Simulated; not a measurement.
# B on Pt(100): change of the work function, part 4 of 5

Wanted: Δφ(θ) for B/Pt(100), starting from the hollow site.

unnamed code; plane-wave DFT, PBE, unnamed-code PAW (the session's first sound run).

So far, work function, upper face (eV): step 2 (the clean slab) 5.65; step 3 (17 atoms, coverage 0.25 ML, cell 2x2) 5.76; step 4 (18 atoms, coverage 0.5 ML, cell 2x2) 5.44; step 5 (5 atoms, coverage 1 ML, cell 1x1) 3.95.

### Step 7. The 0.25 ML cell at another level of theory, cutoff 750 eV, functional PBE

This step: plane-wave DFT, PBE, JTH PAW (unnamed code).

System of this step: BPt16 (B/Pt(100)). The cell holds 17 atoms: 16 Pt and 1 B. Cell: a = 5.544 Å, b = 5.544 Å, c = 24.926 Å, α = 90.0°, β = 90.0°, γ = 90.0°. Vacuum lies along c.

The geometry is kept and the functional is PBE; other changes against the main runs: JTH PAW files and cutoff 420 → 750.

The input, input.yaml:

```yaml
crystal:
  lattice:
    - [5.5437171646, 0.0, 0.0]
    - [0.0, 5.5437171646, 0.0]
    - [0.0, 0.0, 24.9256255455]
  atoms:
    - { symbol: Pt, position: [0.25, 0.25, 0.3610741878] }
    - { symbol: Pt, position: [0.0, 0.0, 0.439708122] }
    - { symbol: Pt, position: [0.25, 0.25, 0.5198116171] }
    - { symbol: Pt, position: [-0.00622464, -0.00622464, 0.6043338933] }
    - { symbol: Pt, position: [0.25, 0.75, 0.3610741878] }
    - { symbol: Pt, position: [0.0, 0.5, 0.439708122] }
    - { symbol: Pt, position: [0.25, 0.75, 0.5205358069] }
    - { symbol: Pt, position: [-0.00622464, 0.50622464, 0.6043338933] }
    - { symbol: Pt, position: [0.75, 0.25, 0.3610741878] }
    - { symbol: Pt, position: [0.5, 0.0, 0.439708122] }
    - { symbol: Pt, position: [0.75, 0.25, 0.5205358069] }
    - { symbol: Pt, position: [0.50622464, -0.00622464, 0.6043338933] }
    - { symbol: Pt, position: [0.75, 0.75, 0.3610741878] }
    - { symbol: Pt, position: [0.5, 0.5, 0.439708122] }
    - { symbol: Pt, position: [0.75, 0.75, 0.5216236076] }
    - { symbol: Pt, position: [0.50622464, 0.50622464, 0.6043338933] }
    - { symbol: B, position: [0.25, 0.25, 0.6220492094] }
kpoints:
  mp_grid: { grid: [6, 6, 1] }
hamiltonian:
  xc: pbe
  pseudopotentials: { kind: paw, source: jth }
scf:
  occupations: { method: fermi_dirac, width: 0.1 }
  convergence: { dr2_threshold: 1.0e-08 }
efield:
  axis: 3
  dipole_correction: true
  ramp_position: 0.97
  ramp_width: 0.06
output:
  write_potential: true
  write_density: true
  volumetric_format: npy
```

Command:

```console
> dft run input.yaml --threads 4 --pin off --max-ram 12288MiB --backend cpu --events-out ev --progress --plain --runs-dir out
```

Numbers of over 12 decimals in the logs are rounded to 6 here.

The program printed:

```text
Warning: <dir> the checks of this Pt dataset prove no rule for summing its radial tables, as where they were carried onto another mesh than they were made on, and Gregory's rule is taken, under which a leading mesh point left out moves its sums only by what lay on the interval it spanned. That does not make them correct, and they differ from Quantum ESPRESSO's on this file; a re-export a fraction of a mesh step off can move them. hamiltonian.pseudopotentials.radial_quadrature: simpson_from_first_knot sums it by `pw.x`'s rule; on a PAW file no value gives `pw.x`'s numbers. What more to know: hamiltonian.pseudopotentials.radial_quadrature, in the input reference
Warning: <dir> the checks of this B dataset prove no rule for summing its radial tables, as where they were carried onto another mesh than they were made on, and Gregory's rule is taken, under which a leading mesh point left out moves its sums only by what lay on the interval it spanned. That does not make them correct, and they differ from Quantum ESPRESSO's on this file; a re-export a fraction of a mesh step off can move them. hamiltonian.pseudopotentials.radial_quadrature: simpson_from_first_knot sums it by `pw.x`'s rule; on a PAW file no value gives `pw.x`'s numbers. What more to know: hamiltonian.pseudopotentials.radial_quadrature, in the input reference
[...]
Crystal: 17 atoms, lattice volume = 766.034 Å³
Basis set: ecut = 750 eV, 35791 PW (Γ)
Bands: 99, of which v1, the nominal top of the filled ones, is band 82 counted from 1 (81 counted from 0)
Symmetry: 8 space group operations
[...]
k-points: 10 of 36
[...]
SCF iter   1: F=—  HF=-162835.414669 eV  |F-HF|=—  |Δ(HF+E_count)|=         —  Δρ=5.06e-2  dr2=3.43e1  ethr=3.10e-3  p=0.000 e·Å  D=2.24e-8 V/Å  ΔV_dip=-0.00 eV  dr2_dipole=1.46e0  V_vac-E_F(+/−)=4.78/4.78 eV  ⟨swp⟩=10.6  Hψ=7392  notcnv=0
[...]
SCF iter  16: F=-162828.879987 eV  HF=-162828.879987 eV  |F-HF|=2.85e-9  |Δ(HF+E_count)|=   8.32e-9  Δρ=6.22e-7  dr2=4.06e-9  ethr=6.13e-12  p=-0.018 e·Å  D=-4.25e-3 V/Å  ΔV_dip=0.11 eV  dr2_dipole=5.27e-11  V_vac-E_F(+/−)=5.78/5.67 eV  ⟨swp⟩=14.7  Hψ=3441  notcnv=0
SCF 1 converged in 16 iterations: F = -162828.879987 eV  dr2 = 4.06e-9
[...]
SCF converged after 16 iterations
Free energy (F): -162828.879987 eV
[...]
Internal energy: -162828.056427 eV  (E = F + TS)
E sigma→0 (E₀):  -162828.468207 eV
Entropy (-TS):   -0.823559 eV (-48.445 meV/atom)
Fermi energy:    1.790774 eV
Dipole field:    D = -0.004253 V/Å  (p = -0.018003 e·Å, saw-weighted, corrected)
Work function:   Φ+ = 5.7767 eV   Φ− = 5.6707 eV
[...]
--- Band table (eV; the first three rows and the last of 10) ---
  k-point 0: bands = [... 78 lower, 1.9532, 1.9532, 2.1654, 2.3478, 2.4497, 2.6002, 2.8011, 2.8011, ... 13 higher]
  k-point 1: bands = [... 78 lower, 1.7630, 1.9390, 1.9654, 2.0220, 2.0857, 2.1979, 2.2581, 2.4698, ... 13 higher]
  k-point 2: bands = [... 78 lower, 1.6899, 1.7089, 1.7188, 1.8071, 1.8586, 2.0186, 2.0365, 2.2370, ... 13 higher]
  k-point 9: bands = [... 78 lower, 0.9013, 0.9013, 1.6903, 1.6903, 1.7934, 1.8145, 1.8203, 1.8203, ... 13 higher]
```

Elapsed: 87 s, on 4 threads of Arm Neoverse V2, shared host; peak memory 4.5 GiB; 5.8 min of CPU time.

Numbers from this step:

```yaml
energy_at_zero_smearing: -162828.4682 eV
work_function_upper_face: 5.777 eV
dipole_along_the_normal: -0.01800 e·Å
step_between_the_vacuum_levels: 0.1060 eV
```

The work function comes to 5.78 eV, +0.01 eV from the first level.

### Step 8. The 0.25 ML cell at another level of theory, cutoff 1142.88 eV, functional PBE

This step: plane-wave DFT, PBE, norm-conserving (unnamed code).

The geometry is kept and the functional is PBE; other changes against the main runs: norm-conserving files and cutoff 420 → 1142.88.

input.yaml: that of step 7 with these lines changed.

```diff
@@ -27,3 +27,3 @@
   xc: pbe
-  pseudopotentials: { kind: paw, source: jth }
+  pseudopotentials: { kind: nc }
 scf:
```

The program printed:

```text
[...]
Crystal: 17 atoms, lattice volume = 766.034 Å³
Basis set: ecut = 1142.878222 eV, 67237 PW (Γ)
Bands: 175, of which v1, the nominal top of the filled ones, is band 146 counted from 1 (145 counted from 0)
Symmetry: 8 space group operations
[...]
k-points: 10 of 36
[...]
SCF iter   1: F=—  HF=-56890.891463 eV  |F-HF|=—  |Δ(HF+E_count)|=         —  Δρ=5.76e-2  dr2=3.77e1  ethr=3.10e-3  p=0.000 e·Å  D=4.87e-9 V/Å  ΔV_dip=-0.00 eV  dr2_dipole=1.41e0  V_vac-E_F(+/−)=4.76/4.76 eV  ⟨swp⟩=7.7  Hψ=7713  notcnv=0  defer=53
[...]
SCF iter  11: F=-56883.847917 eV  HF=-56883.847917 eV  |F-HF|=8.59e-10  |Δ(HF+E_count)|=   5.49e-9  Δρ=3.21e-7  dr2=1.10e-9  ethr=3.44e-12  p=-0.017 e·Å  D=-3.99e-3 V/Å  ΔV_dip=0.10 eV  dr2_dipole=1.32e-11  V_vac-E_F(+/−)=5.76/5.66 eV  ⟨swp⟩=18.2  Hψ=8416  notcnv=0
SCF 1 converged in 11 iterations: F = -56883.847917 eV  dr2 = 1.10e-9
WARN: The input density's exchange-correlation potential varies sharply where the density is thin. Do not read a vacuum level from v_tot or v_xc, or from such a field of the output density. On a cell that repeats whose density bears no net charge and no dipole along the vacuum's axis use v_es (v_loc + v_h of the components); under efield.dipole_correction with no amplitude use v_es + v_field, which holds any external [...]
SCF converged after 11 iterations
Free energy (F): -56883.847917 eV
[...]
Internal energy: -56883.028912 eV  (E = F + TS)
E sigma→0 (E₀):  -56883.438415 eV
Entropy (-TS):   -0.819005 eV (-48.177 meV/atom)
Fermi energy:    3.622392 eV
Dipole field:    D = -0.003994 V/Å  (p = -0.016906 e·Å, saw-weighted, corrected)
Work function:   Φ+ = 5.7639 eV   Φ− = 5.6644 eV
[...]
--- Band table (eV; the first three rows and the last of 10) ---
  k-point 0: bands = [... 142 lower, 3.7857, 3.7857, 3.9943, 4.1875, 4.2892, 4.4612, 4.6219, 4.6219, ... 25 higher]
  k-point 1: bands = [... 142 lower, 3.6020, 3.7745, 3.7945, 3.8579, 3.9134, 4.0451, 4.0883, 4.3107, ... 25 higher]
  k-point 2: bands = [... 142 lower, 3.5238, 3.5425, 3.5508, 3.6402, 3.6929, 3.8557, 3.8697, 4.0601, ... 25 higher]
  k-point 9: bands = [... 142 lower, 2.7205, 2.7205, 3.5186, 3.5186, 3.6237, 3.6480, 3.6503, 3.6503, ... 25 higher]
```

Elapsed: 3.2 min, on 4 threads; peak memory 9.9 GiB; 13 min of CPU time.

This step gave:

| Property | Result |
| --- | --- |
| energy at zero smearing | -56883.4384 eV |
| work function, upper face | 5.764 eV |
| work function, lower face | 5.664 eV |
| dipole along the normal | -0.01691 e·Å |
| step between the vacuum levels | 0.09954 eV |

The work function comes to 5.76 eV, -0.00 eV from the first level.

### Step 9. The 0.25 ML cell at another level of theory, cutoff 500 eV, functional r2SCAN

This step: plane-wave DFT, r2SCAN, unnamed-code PAW (unnamed code).

The geometry is kept and the functional is r2SCAN; other changes against the main runs: cutoff 420 → 500.

input.yaml: that of step 8 with these lines changed.

```diff
@@ -26,4 +26,3 @@
 hamiltonian:
-  xc: pbe
-  pseudopotentials: { kind: nc }
+  xc: r2scan
 scf:
```

The program printed:

```text
[...]
Crystal: 17 atoms, lattice volume = 766.034 Å³
Basis set: ecut = 500 eV, 19447 PW (Γ), exchange–correlation on 180×180×768 points (64 copies of the dense FFT grid, shifted against one another)
Bands: 175, of which v1, the nominal top of the filled ones, is band 146 counted from 1 (145 counted from 0)
Symmetry: 8 space group operations
[...]
k-point 0: bands = [... 142 lower, 3.5769, 3.5769, 3.8372, 4.0105, 4.1252, 4.3015, 4.5713, 4.5713, ... 25 higher]
  k-point 1: bands = [... 142 lower, 3.3297, 3.5807, 3.6201, 3.6445, 3.7469, 3.8673, 3.9200, 4.1639, ... 25 higher]
  k-point 2: bands = [... 142 lower, 3.2633, 3.3051, 3.3303, 3.4073, 3.4822, 3.6381, 3.6884, 3.9130, ... 25 higher]
  k-point 9: bands = [... 142 lower, 2.4230, 2.4230, 3.2971, 3.2971, 3.4153, 3.4363, 3.4406, 3.4406, ... 25 higher]
[key lines of the parts left out:]
SCF converged after 17 iterations
Free energy (F): -200739.508121 eV
Fermi energy:    3.404431 eV
Dipole field:    D = -0.004706 V/Å  (p = -0.019923 e·Å, saw-weighted, corrected)
Work function:   Φ+ = 5.8602 eV   Φ− = 5.7429 eV
```

The job ended after 2.5 min (4 threads; peak memory 5 GiB; 10 min of CPU time).

The work function comes to 5.86 eV, +0.10 eV from the first level.

### Step 10. Side by side

Times are for 4 threads of Arm Neoverse V2, shared host. The runs compared:

| no. | functional | work function, upper face (eV) | dipole along the normal (e·Å) | time | memory (GiB) |
| --- | --- | --- | --- | --- | --- |
| 1 | pbe | 5.777 | -0.01800 | 87 s | 4.5 |
| 2 | pbe | 5.764 | -0.01691 | 3.2 min | 9.9 |
| 3 | r2scan | 5.860 | -0.01992 | 2.5 min | 5.0 |

### Step 11. The same run with other settings

This step: plane-wave DFT, PBE, unnamed-code PAW, but for the change named below (unnamed code).

System of this step: BPt4 (B/Pt(100)). The cell holds 5 atoms: 4 Pt and 1 B. Its edges and angles: a = 2.772 Å, b = 2.772 Å, c = 24.926 Å, α = 90.0°, β = 90.0°, γ = 90.0°. Vacuum lies along c.

A run with a changed input: it repeats the earlier run at 1 ML with magnetization to spin_polarized: true and basis.xc_grid to 4.

The input, input.yaml:

```yaml
crystal:
  lattice:
    - [2.7718585823, 0.0, 0.0]
    - [0.0, 2.7718585823, 0.0]
    - [0.0, 0.0, 24.9256255455]
  atoms:
    - { symbol: Pt, position: [0.5, 0.5, 0.3610741878], spin: 3.0 }
    - { symbol: Pt, position: [0.0, 0.0, 0.439708122], spin: 3.0 }
    - { symbol: Pt, position: [0.5, 0.5, 0.5199015937], spin: 3.0 }
    - { symbol: Pt, position: [0.0, 0.0, 0.5988385663], spin: 1.0 }
    - { symbol: B, position: [0.5, 0.5, 0.6389258122], spin: 1.0 }
kpoints:
  mp_grid: { grid: [11, 11, 1] }
hamiltonian:
  xc: pbe
scf:
  occupations: { method: fermi_dirac, width: 0.1 }
  convergence: { dr2_threshold: 1.0e-08 }
efield:
  axis: 3
  dipole_correction: true
  ramp_position: 0.97
  ramp_width: 0.06
relax:
  f_tol: 0.02
  max_steps: 60
  constraints: [{ sites: [0, 1] }]
output:
  bader: true
  write_potential: true
  write_density: true
  volumetric_format: npy
magnetization:
  spin_polarized: true
basis:
  xc_grid: 4
```

The program printed:

```text
Warning: where an SCF of this run starts from atoms to list the orders of its open shells, Pt (sites 0, 1, 2, from 0) starts with 1.00 μB on its 5d shell and 1.00 μB on its 6s shell, in the place of the 3.00 μB that the deck gives it: its open shells can hold no more by Hund's first rule. To start from spheres of the given moment, type scf.initial_density.shell_occupations: []
[...]
Crystal: 5 atoms, lattice volume = 191.509 Å³
Basis set: ecut = 420 eV, 3799 PW (Γ), exchange–correlation on 80×80×720 points (64 copies of the dense FFT grid, shifted against one another)
Bands: 52, of which v1, the nominal top of the filled ones, is band 38 counted from 1 (37 counted from 0)
Symmetry: 8 space group operations
k-points: 21 of 121
[...]
Starting moments: Σ|m| = 11 μB on 5 of 5 sites
[...]
SCF iter   1: F=—  HF=-50242.574237 eV  |F-HF|=—  |Δ(HF+E_count)|=         —  Δρ=3.56e-2 (↑3.56e-2 ↓3.02e-2)  dr2=5.14e0  dr2_m=1.08e0  M=2.780 μB ∫|m|=2.780 μB  β_m=0.46  ethr=3.10e-3  p=0.000 e·Å  D=1.86e-7 V/Å  ΔV_dip=-0.00 eV  dr2_dipole=6.37e-1  V_vac-E_F(+/−)=4.91/4.91 eV  ⟨swp⟩=11.6  Hψ=11037  notcnv=0  defer=6
[...]
spin=Collinear: LDOS preconditioning applied to the charge; magnetization (m = ρ↑ − ρ↓) channel mixes plain (no charge-response kernel on spin).
SCF iter   2: F=—  HF=-50243.789864 eV  |F-HF|=—  |Δ(HF+E_count)|=    1.22e0  Δρ=2.08e-2 (↑2.08e-2 ↓1.85e-2)  dr2=2.85e0  dr2_m=4.30e-1  M=2.244 μB ∫|m|=2.245 μB  β_m=0.47  ethr=3.10e-3  p=0.008 e·Å  D=7.67e-3 V/Å  ΔV_dip=-0.19 eV  dr2_dipole=1.01e0  V_vac-E_F(+/−)=4.85/5.04 eV  ⟨swp⟩=2.4  Hψ=3770  notcnv=0  defer=183
density mixer auto → msr1: a metal under ldos (density of states about μ 1.62 of a free-electron gas's, 38 screened modes)
SCF iter   3: F=—  HF=-50245.164279 eV  |F-HF|=—  |Δ(HF+E_count)|=    1.37e0  Δρ=8.13e-3 (↑8.13e-3 ↓7.76e-3)  dr2=1.54e0  dr2_m=6.19e-2  M=1.628 μB ∫|m|=1.668 μB  β_m=0.73  ethr=3.10e-3  p=0.029 e·Å  D=2.77e-2 V/Å  ΔV_dip=-0.69 eV  dr2_dipole=6.85e-1  V_vac-E_F(+/−)=4.69/5.38 eV  ⟨swp⟩=2.0  Hψ=3151  notcnv=0  defer=183
[...]
SCF iter  15: F=-50245.501633 eV  HF=-50245.501633 eV  |F-HF|=1.40e-9  |Δ(HF+E_count)|=   4.39e-9  Δρ=4.25e-7 (↑4.25e-7 ↓2.70e-7)  dr2=3.01e-9  dr2_m=1.14e-10  M=0.374 μB ∫|m|=0.525 μB  ethr=9.06e-12  p=0.046 e·Å  D=4.37e-2 V/Å  ΔV_dip=-1.09 eV  dr2_dipole=1.46e-9  V_vac-E_F(+/−)=4.59/5.68 eV  ⟨swp⟩=7.0  Hψ=12932  notcnv=0
SCF 1 converged in 15 iterations: F = -50245.501633 eV  dr2 = 3.01e-9
[...]
relax step   1: F+E_penalty+E_count = -50245.50163296 eV  Δ(F+E_penalty+E_count) = +0.000e0 eV  max|allowed force component| = 2.769e0 eV/Å  Δτ_max = 0.0000 Å  (15 SCF iters, accepted)
[...]
Starting moments: Σ|m| = 11 μB on 5 of 5 sites; this step starts from the density that it was given
[...]
SCF iter  14: F=-50245.776900 eV  HF=-50245.776900 eV  |F-HF|=1.58e-9  |Δ(HF+E_count)|=   2.23e-9  Δρ=4.00e-7 (↑2.60e-7 ↓4.00e-7)  dr2=1.33e-9  dr2_m=7.46e-11  M=0.184 μB ∫|m|=0.248 μB  ethr=4.04e-12  p=0.064 e·Å  D=6.04e-2 V/Å  ΔV_dip=-1.51 eV  dr2_dipole=1.05e-10  V_vac-E_F(+/−)=4.14/5.65 eV  ⟨swp⟩=7.0  Hψ=12895  notcnv=0
the starting moments were not kept: the SCF closed with an absolute magnetisation of 2.4e-1 μB, where they sum to 11 μB in size (5 sites). That is at most 0.1 of that sum.
SCF 2 converged in 14 iterations: F = -50245.776900 eV  dr2 = 1.33e-9
relax step   2: F+E_penalty+E_count = -50245.77689991 eV  Δ(F+E_penalty+E_count) = -2.753e-1 eV  max|allowed force component| = 8.803e-1 eV/Å  Δτ_max = 0.1917 Å  (14 SCF iters, accepted)
SCF iter   1: F=—  HF=-50245.809039 eV  |F-HF|=—  |Δ(HF+E_count)|=         —  Δρ=7.80e-3 (↑7.80e-3 ↓6.31e-3)  dr2=2.67e-1  dr2_m=6.69e-2  M=0.032 μB ∫|m|=0.106 μB  β_m=0.36  ethr=3.08e-3  p=0.064 e·Å  D=6.04e-2 V/Å  ΔV_dip=-1.51 eV  dr2_dipole=8.52e-2  V_vac-E_F(+/−)=4.12/5.63 eV  ⟨swp⟩=5.0  Hψ=5644  notcnv=0  defer=147
[...]
SCF iter  13: F=-50245.896837 eV  HF=-50245.896837 eV  |F-HF|=1.60e-10  |Δ(HF+E_count)|=   1.34e-9  Δρ=1.87e-7 (↑1.87e-7 ↓1.28e-7)  dr2=9.45e-11  dr2_m=2.52e-11  M=0.000 μB ∫|m|=0.000 μB  ethr=1.00e-12  p=0.071 e·Å  D=6.67e-2 V/Å  ΔV_dip=-1.66 eV  dr2_dipole=1.52e-12  V_vac-E_F(+/−)=4.00/5.67 eV  ⟨swp⟩=5.8  Hψ=11528  notcnv=0
[...]
SCF 3 converged in 13 iterations: F = -50245.896837 eV  dr2 = 9.45e-11
relax step   3: F+E_penalty+E_count = -50245.89683705 eV  Δ(F+E_penalty+E_count) = -1.199e-1 eV  max|allowed force component| = 3.029e-1 eV/Å  Δτ_max = 0.1340 Å  (13 SCF iters, accepted)
[...]
relax step   4: F+E_penalty+E_count = -50245.90380465 eV  Δ(F+E_penalty+E_count) = -6.968e-3 eV  max|allowed force component| = 1.127e-1 eV/Å  Δτ_max = 0.0951 Å  (12 SCF iters, accepted)
SCF iter   1: F=—  HF=-50245.903393 eV  |F-HF|=—  |Δ(HF+E_count)|=         —  Δρ=2.57e-3 (↑2.57e-3 ↓2.33e-3)  dr2=1.08e-2  dr2_m=7.71e-3  M=-0.009 μB ∫|m|=0.038 μB  β_m=0.30  ethr=1.20e-4  p=0.074 e·Å  D=7.00e-2 V/Å  ΔV_dip=-1.74 eV  dr2_dipole=8.93e-4  V_vac-E_F(+/−)=3.91/5.65 eV  ⟨swp⟩=3.4  Hψ=5150  notcnv=0  defer=160
[...]
SCF iter  11: F=-50245.906507 eV  HF=-50245.906507 eV  |F-HF|=2.33e-10  |Δ(HF+E_count)|=   3.06e-9  Δρ=1.88e-7 (↑1.60e-7 ↓1.88e-7)  dr2=1.21e-10  dr2_m=3.19e-11  M=-0.000 μB ∫|m|=0.000 μB  ethr=1.00e-12  p=0.073 e·Å  D=6.90e-2 V/Å  ΔV_dip=-1.72 eV  dr2_dipole=9.84e-13  V_vac-E_F(+/−)=3.95/5.67 eV  ⟨swp⟩=6.0  Hψ=11941  notcnv=0
[...]
SCF 5 converged in 11 iterations: F = -50245.906507 eV  dr2 = 1.21e-10
relax step   5: F+E_penalty+E_count = -50245.90650750 eV  Δ(F+E_penalty+E_count) = -2.703e-3 eV  max|allowed force component| = 1.584e-2 eV/Å  Δτ_max = 0.0465 Å  (11 SCF iters, accepted)
[...]
SCF converged after 11 iterations
Magnetization: -0.0000 μB (37.5000 up, 37.5000 down)
Absolute magnetization: 0.0000 μB (∫|ρ↑−ρ↓|, with the PAW one-centre terms)
[...]
Per-site moments (μB) at R_I (Å): [(-1.4592788651539453e-5, 1.143392), (-1.1685628560245522e-5, 1.143392), (-5.7319959092673725e-6, 1.143392), (2.34887288675312e-8, 0.856474), (9.148477437989678e-7, 0.856474)]
Free energy (F): -50245.906507 eV
[...]
Internal energy: -50245.709681 eV  (E = F + TS)
E sigma→0 (E₀):  -50245.808094 eV
Entropy (-TS):   -0.196827 eV (-39.365 meV/atom)
Fermi energy:    4.731289 eV
Dipole field:    D = 0.068972 V/Å  (p = 0.072996 e·Å, saw-weighted, corrected)
Work function:   Φ+ = 3.9512 eV   Φ− = 5.6703 eV
[...]
--- Forces (eV/Å), atoms counted from 1 ---
  atom   1  Pt     0.00000000     0.00000000    -0.06782411
  atom   2  Pt    -0.00000000     0.00000000     0.05821943
  atom   3  Pt     0.00000000     0.00000000     0.01583525
  atom   4  Pt     0.00000000     0.00000000    -0.00109319
  atom   5  B      0.00000000     0.00000000    -0.00514674
  max |Σ_I F_I| component: 9.35e-6 eV/Å
--- Band table (eV; the first three rows and the last of 42) ---
  k-point 0 ↑: bands = [... 34 lower, 3.2671, 3.6554, 4.3126, 4.7514, 4.7514, 4.8405, 5.7175, 7.8480, ... 10 higher]
  k-point 1 ↑: bands = [... 34 lower, 3.6077, 3.7288, 4.0775, 4.3191, 4.7014, 4.8720, 6.4415, 7.5096, ... 10 higher]
  k-point 2 ↑: bands = [... 34 lower, 3.4432, 3.6506, 3.7642, 4.4949, 4.7460, 4.9209, 6.6955, 7.2611, ... 10 higher]
  k-point 20 ↓: bands = [... 34 lower, 4.8721, 5.1572, 5.2438, 5.3832, 5.6438, 8.0881, 9.2309, 9.9590, ... 10 higher]
--- Relaxed structure (5 steps of the walk, 5 accepted, 0 SCFs on fresh bases) ---
  F+E_penalty+E_count = -50245.90650750 eV   max|allowed force component| = 1.584e-2 eV/Å
  atoms:
    - { symbol: Pt, position: [0.5, 0.5, 0.3610741878] }
    - { symbol: Pt, position: [0.0, 0.0, 0.439708122] }
    - { symbol: Pt, position: [0.5, 0.5, 0.521249] }
    - { symbol: Pt, position: [0, 0.0, 0.610095] }
    - { symbol: B, position: [0.5, 0.5, 0.637583] }
--- Bader charges: 5 sites ---
  site symbol  charge [e]  shift [e]    m [muB]
     0     Pt     -0.0410     0.0000     0.0000
     1     Pt      0.0483     0.0000     0.0000
     2     Pt     -0.0753     0.0000     0.0000
     3     Pt     -0.3999     0.0092     0.0000
     4      B      0.4680     0.0092     0.0000
  estimated error of the sums over rays = 5.6e-4 e
```

It took 74 s on 4 threads; peak memory 0.84 GiB; 4.9 min of CPU time.

Relaxation path:

| step | energy less that of the first step (eV) | largest force component (eV/Å) |
| --- | --- | --- |
| 1 | 0.0000 | 2.7686 |
| 2 | -0.2753 | 0.8803 |
| 3 | -0.3952 | 0.3029 |
| 4 | -0.4022 | 0.1127 |
| 5 | -0.4049 | 0.0158 |

The run keeps the 8 symmetry operations that it works with, so distortions that break them were not tested.

The atoms that moved most (Å):

| atom | dx | dy | dz | length |
| --- | --- | --- | --- | --- |
| Pt4 | 0.000 | 0.000 | 0.281 | 0.281 |
| Pt3 | 0.000 | 0.000 | 0.034 | 0.034 |
| B5 | 0.000 | 0.000 | -0.033 | 0.033 |

Final coordinates:

```
Pt B
1.0
     2.77186    0.00000    0.00000
     0.00000    2.77186    0.00000
     0.00000    0.00000   24.92563
Pt B
4 1
Direct
  0.50000 0.50000 0.36107
  0.00000 0.00000 0.43971
  0.50000 0.50000 0.52125
  0.00000 0.00000 0.61010
  0.50000 0.50000 0.63758
```

Numbers from this step:

| Quantity | Value |
| --- | --- |
| energy at zero smearing | -50245.8081 eV |
| work function, upper face | 3.951 eV |
| work function, lower face | 5.670 eV |
| dipole along the normal | 0.07300 e·Å |
| step between the vacuum levels | -1.719 eV |

| quantity | this run | earlier run | difference |
| --- | --- | --- | --- |
| work function, upper face (eV) | 3.951 | 3.954 | -0.0027 |
| work function, lower face (eV) | 5.670 | 5.671 | -3.6e-4 |
| dipole along the normal (e·Å) | 0.07300 | 0.07290 | 1.0e-4 |

Nothing in the table moves by 0.01 in its unit (for the dipole 0.5 % and 5e-5 e·Å). The run took 65 SCF cycles against 54.

From the first step to the last the energy fell by 0.405 eV, and the largest move was 0.28 Å (Pt4).

(Continued in part 5 of 5.)

[Logs are printed without paths, hosts, clocks, repeated set-up lines and the standing remarks that a program may print on its own settings, such as how far it seeks lower states.]

[Hosts, paths, dates, database ids (printed as entryN), source tags and the programs' standing remarks are cut or masked in the printed files.]

[Maps of the electrostatic potential energy from the unnamed code leave out the sawtooth potential of an applied field or a dipole correction, so their vacuum need not be flat; planar profiles and work functions include it.]
